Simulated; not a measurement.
## CsPbCl3 (model cell, started as cubic perovskite with Pb in the octahedra): the cell at rest

It takes space group Pm-3m (No. 221, cubic). Conventional cell: a = 5.520 Å, b = 5.520 Å, c = 5.520 Å, α = 90.00°, β = 90.00°, γ = 90.00°. Nearest to Cs lie 12 Cl at 3.90 Å. Nearest to Pb lie 6 Cl at 2.76 Å. Nearest to Cl lie 2 Pb at 2.76 Å and 4 Cs at 3.90 Å. Farther neighbours and most contacts between anions are not listed.

```xyz
5
Lattice="5.5204 0.0000 0.0000 0.0000 5.5204 0.0000 0.0000 0.0000 5.5204" Properties=species:S:1:pos:R:3 pbc="T T T"
Cs    0.0000    0.0000    0.0000
Pb    2.7602    2.7602    2.7602
Cl    2.7602    2.7602    0.0000
Cl    2.7602    0.0000    2.7602
Cl    0.0000    2.7602    2.7602
```

| Item | Value |
| --- | --- |
| method | DFT LDA, scalar-relativistic, plane waves, PAW; PAW set soft_1 |
| program | unnamed code |
| settings of one run | cutoff 420 eV, 10×10×10 k-mesh, fixed occupations, PAW set soft 1 |
| cost | 4 runs, 29 s in all on 4 threads of Intel Xeon Platinum 8259CL at 2.50GHz (Skylake/Cascade Lake), shared host (the runs of this entry) |
| notes | Spin-orbit coupling is left out, which can matter for the heavy elements here. The PAW files were made for PBE and serve the other functionals too. The starting cell was built on a prototype and not taken from a measurement, so the phase need not exist. |
| space group after relaxation (within 0.01 Å) | Pm-3m |
| lattice constant a | 5.520 Å |
| lattice constant b | 5.520 Å |
| lattice constant c | 5.520 Å |
| volume per atom | 33.6 Å³ |
| gap on the k-mesh | 1.54 eV |

The forces vanish by symmetry and the pressure is -0.009 GPa, within the tolerances set. The cell now holds 33.65 Å³/atom. The relaxation keeps the symmetry of its start, so it says nothing on stability against lower symmetry.

[Logs are printed without paths, hosts, clocks, repeated set-up lines and the standing remarks that a program may print on its own settings, such as how far it seeks lower states.]

[Hosts, paths, dates, database ids (printed as entryN), source tags and the programs' standing remarks are cut or masked in the printed files.]
